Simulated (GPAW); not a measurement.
**VBr3 monolayer: work function by functional and basis**

How far do functional and basis move the work function of VBr3 monolayer?

Calculated with GPAW 26.7.0; GPAW, PAW setups; layer in a repeated cell with vacuum, relaxation of atoms and in-plane cell, in the first sound run; inputs show where later runs differ.

## Step 1: Starting point

The cell holds 8 atoms: 6 Br and 2 V. Cell: a = 6.757 Å, b = 6.757 Å, c = 21.081 Å, α = 90.0°, β = 90.0°, γ = 120.0°. Vacuum lies along c.

## Step 2: Relaxing the atoms

The atoms are relaxed first, since the surface dipole, and with it the work function, follows the positions of the outer layers.

run.py

```python
import json
import numpy as np
from ase import Atoms
from ase.filters import FrechetCellFilter
from ase.optimize import BFGS
from gpaw import GPAW, PW

slab = Atoms(
    ['Br', 'Br', 'Br', 'V', 'V', 'Br', 'Br', 'Br'],
    positions=[
        [4.32464, 0.00000, 9.00000],
        [-2.16232, 3.74525, 9.00000],
        [1.21630, 2.10670, 9.00000],
        [-0.00000, 3.90130, 10.54065],
        [3.37863, 1.95065, 10.54065],
        [2.43261, 0.00000, 12.08131],
        [-1.21630, 2.10670, 12.08131],
        [2.16232, 3.74525, 12.08131]],
    cell=[[6.75725, 0.0, 0.0], [-3.37862, 5.85195, 0.0], [0.0, 0.0, 21.0813]],
    pbc=[True, True, True],
    magmoms=[0.0, 0.0, 0.0, 1.0, 1.0, 0.0, 0.0, 0.0])

slab.calc = GPAW(mode=PW(600), xc='PBE', kpts={'size': (6, 6, 1), 'gamma': True},
                 occupations={'name': 'fermi-dirac', 'width': 0.05}, nbands='160%',
                 convergence={'density': 1e-05}, maxiter=200,
                 symmetry={'tolerance': 1e-3}, txt='slab.txt')
result = {}
# The in-plane cell is free; stress needs a cell that repeats along all three vectors
path = []
opt = BFGS(FrechetCellFilter(slab, mask=[1, 1, 0, 0, 0, 1]), maxstep=0.2)
opt.attach(lambda: path.append((slab.get_potential_energy(), slab.positions.tolist(), slab.get_forces().tolist())))
result['relaxed'] = bool(opt.run(fmax=0.02, steps=45))
result['path'] = path
result['cell'] = slab.cell.tolist()
print('in-plane lattice', slab.cell.cellpar().round(4)[[0, 1, 5]])
energy = slab.get_potential_energy()
fermi = slab.calc.get_fermi_level()
v = slab.calc.get_electrostatic_potential().mean((0, 1)) - fermi
n = slab.calc.get_pseudo_density().mean((0, 1))
L = slab.cell[2, 2]
z = np.arange(len(v)) * L / len(v)
low, high = slab.positions[:, 2].min(), slab.positions[:, 2].max()
below, above = np.interp([low - 6.8, high + 6.8], z, v)
slopes = [np.interp(x, z, np.gradient(v, z)) for x in (low - 6.8, high + 6.8)]
eps = np.array([[slab.calc.get_eigenvalues(k, s) for k in range(len(slab.calc.get_ibz_k_points()))]
                for s in range(slab.calc.get_number_of_spins())]) - fermi
top, bottom = eps[eps < 0].max(), eps[eps > 0].min()
dipole = slab.get_dipole_moment()[2]
print(f'energy {energy:.4f} eV, Fermi level {fermi:.4f} eV, dipole {dipole:.5f} e A')
print(f'potential 6.8 A off the faces, from the Fermi level: lower {below:.4f} eV, upper {above:.4f} eV')
print(f'slope of the potential there: lower {slopes[0]:.5f}, upper {slopes[1]:.5f} eV/A')
print(f'nearest levels on the mesh: {top:.4f} and {bottom:.4f} eV')
print('magnetic moment', round(slab.get_magnetic_moment(), 3))
result.update(energy=energy, fermi=fermi, dipole=dipole, below=below, above=above, slopes=slopes, edges=[top, bottom],
              z=z.tolist(), v=v.tolist(), n=n.tolist(), positions=slab.positions.tolist(),
              forces=slab.get_forces(apply_constraint=False).tolist(), moments=slab.get_magnetic_moments().tolist())
json.dump(result, open('result.json', 'w'))
```

Launch:

```console
OMP_NUM_THREADS=1 OPENBLAS_NUM_THREADS=1 python run.py
```

Output:

```text
Step          Energy          fmax
BFGS:    0      -33.533327        0.907187
BFGS:    1      -33.620004        0.827207
BFGS:    2      -33.970461        0.326915
BFGS:    3      -33.998147        0.150040
BFGS:    4      -33.999946        0.113587
BFGS:    5      -34.001507        0.087730
BFGS:    6      -34.005566        0.101679
BFGS:    7      -34.010192        0.090456
BFGS:    8      -34.013126        0.045243
BFGS:    9      -34.013766        0.014176
in-plane lattice [  6.6091   6.6091 120.    ]
energy -33.9843 eV, Fermi level -3.2672 eV, dipole 0.00016 e A
potential 6.8 A off the faces, from the Fermi level: lower 5.6177 eV, upper 5.6175 eV
slope of the potential there: lower 0.00007, upper 0.00004 eV/A
nearest levels on the mesh: -0.0492 and 0.0117 eV
magnetic moment 4.0
```

It took 1.6 h on 1 thread of Arm Neoverse V1, shared host; peak memory 1.9 GiB.

Numbers from this step:

* dipole along the normal: 1.59e-4 e·Å
* levels nearest the Fermi level on the mesh: -0.04919, 0.01168 eV from the Fermi level
* site moments: -0.04512, -0.04512, -0.04512, 1.890, 1.890, -0.04512, -0.04512, -0.04512 μB
* sum of the site moments: 3.509 μB

Electrostatic potential energy of an electron (without an applied field's), less the Fermi level, planar mean against z:

z (Å), electrostatic potential energy of an electron (without an applied field's), less the Fermi level, planar mean (eV) and a bar from the least value:
```
        0        5.6 ##############################
        1        5.6 ##############################
        2        5.6 ##############################
        3        5.6 ##############################
        4        5.6 ##############################
        5        5.6 ##############################
        6        5.6 ##############################
        7        5.6 ##############################
        8        4.2 ###########################
        9      -11.1 #
       10       -1.7 #################
       11       -2.0 #################
       12      -11.5 
       13        3.8 ###########################
       14        5.5 ##############################
       15        5.6 ##############################
       16        5.6 ##############################
       17        5.6 ##############################
       18        5.6 ##############################
       19        5.6 ##############################
       20        5.6 ##############################
```

The pseudo valence density, planar mean oscillates, so the rows of the table below give means over windows of 1 Å about each position, cut where the curve ends. Its maxima inside the range that stand out by 2 % of the span (Å: e/Å³): 9.5: 0.354, 10.5: 0.827, 11.6: 0.354. Its minima: 9.8: 0.298, 11.2: 0.298.

The pseudo valence density, planar mean by z; means over each step:

```
z (Å)  pseudo valence density, planar mean (e/Å³)
    5                                      9.6e-6
    6                                      2.1e-4
    7                                     0.00520
    8                                       0.105
    9                                       0.316
   10                                       0.441
   11                                       0.476
   12                                       0.322
   13                                       0.126
   14                                     0.00670
   15                                      2.8e-4
   16                                      1.2e-5
```

Site moment by atom:

```csv
atom,site moment (μB)
Br1,-0.05
Br2,-0.05
Br3,-0.05
V4,1.89
V5,1.89
Br6,-0.05
Br7,-0.05
Br8,-0.05
```

The relaxation lowered the energy of the cell by 0.498 eV (energies extrapolated to zero smearing; the optimiser's log prints free energies). The largest force left on a free atom is 0.014 eV/Å.

## Step 3: Plane waves, PBE

With the geometry fixed, the planar mean of the potential gives the vacuum level on each side.

This step: GPAW, PAW setups; slab in vacuum (GPAW 26.7.0).

The cell differs from the one that the last finished run ended in (c 21.081 → 20.929 Å).

run.py

```python
import json
import numpy as np
from ase import Atoms
from gpaw import GPAW, PW

slab = Atoms(
    ['Br', 'Br', 'Br', 'V', 'V', 'Br', 'Br', 'Br'],
    positions=[
        [4.14024, 0.00000, 9.00000],
        [-2.07012, 3.58556, 9.00000],
        [1.23444, 2.13813, 9.00000],
        [0.00000, 3.81579, 10.46471],
        [3.30458, 1.90789, 10.46471],
        [2.46890, 0.00000, 11.92943],
        [-1.23444, 2.13813, 11.92943],
        [2.07012, 3.58556, 11.92943]],
    cell=[[6.60914, 0.0, 0.0], [-3.30457, 5.72368, 0.0], [0.0, 0.0, 20.9294]],
    pbc=[True, True, False],
    magmoms=[0.0, 0.0, 0.0, 1.0, 1.0, 0.0, 0.0, 0.0])

slab.calc = GPAW(mode=PW(400), xc='PBE', kpts={'size': (6, 6, 1), 'gamma': True},
                 occupations={'name': 'fermi-dirac', 'width': 0.05}, nbands='160%',
                 convergence={'density': 1e-05}, maxiter=200,
                 poissonsolver={'dipolelayer': 'xy'},
                 symmetry={'tolerance': 1e-3}, txt='slab.txt')
result = {}
energy = slab.get_potential_energy()
fermi = slab.calc.get_fermi_level()
v = slab.calc.get_electrostatic_potential().mean((0, 1)) - fermi
n = slab.calc.get_pseudo_density().mean((0, 1))
L = slab.cell[2, 2]
z = np.arange(len(v)) * L / len(v)
low, high = slab.positions[:, 2].min(), slab.positions[:, 2].max()
below, above = np.interp([low - 6.8, high + 6.8], z, v)
slopes = [np.interp(x, z, np.gradient(v, z)) for x in (low - 6.8, high + 6.8)]
eps = np.array([[slab.calc.get_eigenvalues(k, s) for k in range(len(slab.calc.get_ibz_k_points()))]
                for s in range(slab.calc.get_number_of_spins())]) - fermi
top, bottom = eps[eps < 0].max(), eps[eps > 0].min()
dipole = slab.get_dipole_moment()[2]
print(f'energy {energy:.4f} eV, Fermi level {fermi:.4f} eV, dipole {dipole:.5f} e A')
print(f'potential 6.8 A off the faces, from the Fermi level: lower {below:.4f} eV, upper {above:.4f} eV')
print(f'slope of the potential there: lower {slopes[0]:.5f}, upper {slopes[1]:.5f} eV/A')
print(f'nearest levels on the mesh: {top:.4f} and {bottom:.4f} eV')
print('magnetic moment', round(slab.get_magnetic_moment(), 3))
result.update(energy=energy, fermi=fermi, dipole=dipole, below=below, above=above, slopes=slopes, edges=[top, bottom],
              z=z.tolist(), v=v.tolist(), n=n.tolist(), positions=slab.positions.tolist(),
              forces=slab.get_forces(apply_constraint=False).tolist(), moments=slab.get_magnetic_moments().tolist())
json.dump(result, open('result.json', 'w'))
```

Output:

```text
energy -33.9296 eV, Fermi level -3.2482 eV, dipole 0.00073 e A
potential 6.8 A off the faces, from the Fermi level: lower 5.6177 eV, upper 5.6138 eV
slope of the potential there: lower 0.00001, upper -0.00001 eV/A
nearest levels on the mesh: -0.0491 and 0.0116 eV
magnetic moment 4.0
```

Elapsed: 5.7 min, on 1 thread; peak memory 0.63 GiB.

This step gave:

| Item | Value |
| --- | --- |
| dipole along the normal | 7.25e-4 e·Å |
| levels nearest the Fermi level on the mesh | -0.04914, 0.01155 eV from the Fermi level |
| upper work function | 5.614 eV |
| lower work function | 5.618 eV |
| site moments | -0.04509, -0.04509, -0.04509, 1.888, 1.888, -0.04509, -0.04509, -0.04509 μB |
| sum of the site moments | 3.506 μB |

Table of electrostatic potential energy of an electron (without an applied field's), less the Fermi level, planar mean by z:

```
z (Å)  electrostatic potential energy of an electron (without an applied field's), less the Fermi level, planar mean (eV)
  0.0                                                                                                                5.62
  0.5                                                                                                                5.62
  1.0                                                                                                                5.62
  1.5                                                                                                                5.62
  2.0                                                                                                                5.62
  2.5                                                                                                                5.62
  3.0                                                                                                                5.62
  3.5                                                                                                                5.62
  4.0                                                                                                                5.62
  4.5                                                                                                                5.62
  5.0                                                                                                                5.62
  5.5                                                                                                                5.62
  6.0                                                                                                                5.61
  6.5                                                                                                                5.60
  7.0                                                                                                                5.54
  7.5                                                                                                                5.24
  8.0                                                                                                                3.78
  8.5                                                                                                               -2.62
  9.0                                                                                                               -11.5
  9.5                                                                                                               -4.31
 10.0                                                                                                               -2.00
 10.5                                                                                                               -4.37
 11.0                                                                                                               -1.67
 11.5                                                                                                               -5.58
 12.0                                                                                                               -11.1
 12.5                                                                                                               -1.18
 13.0                                                                                                                4.13
 13.5                                                                                                                5.31
 14.0                                                                                                                5.55
 14.5                                                                                                                5.60
 15.0                                                                                                                5.61
 15.5                                                                                                                5.61
 16.0                                                                                                                5.61
 16.5                                                                                                                5.61
 17.0                                                                                                                5.61
 17.5                                                                                                                5.61
 18.0                                                                                                                5.61
 18.5                                                                                                                5.61
 19.0                                                                                                                5.61
 19.5                                                                                                                5.61
 20.0                                                                                                                5.61
 20.5                                                                                                                5.61
```

The pseudo valence density, planar mean oscillates, so the rows of the table below give means over windows of 1 Å about each position, cut where the curve ends. Its maxima inside the range that stand out by 2 % of the span (Å: e/Å³): 9.4: 0.355, 10.5: 0.827, 11.5: 0.355. Its minima: 9.8: 0.296, 11.1: 0.296.

Table of pseudo valence density, planar mean by z; means over each step:

```
z (Å)  pseudo valence density, planar mean (e/Å³)
    5                                      1.2e-5
    6                                      2.8e-4
    7                                     0.00670
    8                                       0.125
    9                                       0.320
   10                                       0.473
   11                                       0.445
   12                                       0.315
   13                                       0.108
   14                                     0.00537
   15                                      2.2e-4
   16                                      1.0e-5
```

The potential is flat to 1.3e-5 eV/Å where it is read, so the vacuum is wide enough.

[end of part 1 of 3]

[Logs are printed without paths, hosts, clocks, repeated set-up lines and the standing remarks that a program may print on its own settings, such as how far it seeks lower states.]

[Hosts, paths, dates, database ids (printed as entryN), source tags and the programs' standing remarks are cut or masked in the printed files.]
